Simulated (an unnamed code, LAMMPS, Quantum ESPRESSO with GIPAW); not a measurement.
# Si3Al4Sr2K4O16: 27Al MQMAS, from peak positions to sites

The model is an aluminosilicate glass of 29 atoms, Si3Al4Sr2K4O16, relaxed by DFT; shifts by GIPAW (PBE, against aqueous Al3+), field gradients by PAW. The triple-quantum MAS spectrum is simulated at 20 T (222.1 MHz, spin 5/2), sheared, with both axes in ppm so that δ_F1 = δ_iso − (10/17) δ_QIS and the centre of gravity δ_F2 = δ_iso + δ_QIS.

```csv
ridge,atoms,δ_F1 (ppm),δ_F2 (ppm)
1,1,101.77,73.00
2,1,82.90,75.95
3,1,79.54,68.47
4,1,78.72,68.70
```

Q: What are the isotropic shift and the quadrupolar product behind each ridge?

δ_iso = (17 δ_F1 + 10 δ_F2) / 27 and δ_QIS = (17/27)(δ_F2 − δ_F1) = −6000 (P_Q/ν0)² ppm, with P_Q = |C_Q| (1 + η²/3)^½.

```csv
ridge,δ_iso (ppm),P_Q (MHz),surroundings in the model,mean bond (Å),bridge angle (°)
1,91.1,12.20,Al[4],1.794,124
2,80.3,6.00,Al[4],1.781,128
3,75.4,7.57,Al[4],1.766,133
4,75.0,7.20,Al[4],1.801,124
```

The last columns come from the model and can't be read from the spectrum alone. Sites with P_Q over about 8 MHz are hard to excite and would be weak in a measured spectrum. A cell this small, quenched at 20 K/ps, samples local units but gives no reliable shares of them. Strain and the lack of motion tend to raise the couplings of tetrahedral and modifier sites above measured ones. Non-bridging oxygen on aluminium is rare in real glasses unless modifiers are in large excess, and a fast quench makes more of it. In tests on four oxide crystals this set-up gave field gradients 4 to 9 % above those of a second PAW code at oxygen, and 6 % below at Al in corundum. The response used a single k-point, (¼, ¼, ¼). In tests on three oxide cells of about 25 atoms that left errors of 1 to 3.5 ppm on Si and Al, under 1 ppm on B, Li and H and 5 to 12 ppm on O (r.m.s., against a shifted 2×2×2 mesh); other nuclei were not tested. Spans missed by up to 10 ppm on Si and Al and by tens of ppm on O, so none are given for anions. The reference line of 27Al has a scatter of 4.1 ppm.

Wall times in the study that this comes from, which may hold more runs than are used here (PBE, K4Sr2Al4Si3O16, 29 atoms), on shared hosts:

| program | run | k-mesh | cutoff | hardware | wall time |
| --- | --- | --- | --- | --- | --- |
| unnamed code | SCF and fields at the nuclei | 2×2×2 | 420 eV | 2 threads of Intel Xeon at 2.30GHz | 16 s |

Each time is that of one step. Some steps read the files of earlier runs, which need not all be listed here.

[Logs are printed without paths, hosts, clocks, repeated set-up lines and the standing remarks that a program may print on its own settings, such as how far it seeks lower states.]

[Hosts, paths, dates, database ids (printed as entryN), source tags and the programs' standing remarks are cut or masked in the printed files.]

[Where a shifted k mesh is named, it is that of the shielding runs; field gradients and relaxations by the unnamed code can have run on the unshifted mesh.]

[This study's Quantum ESPRESSO runs used a patched development version (8.0dev).]
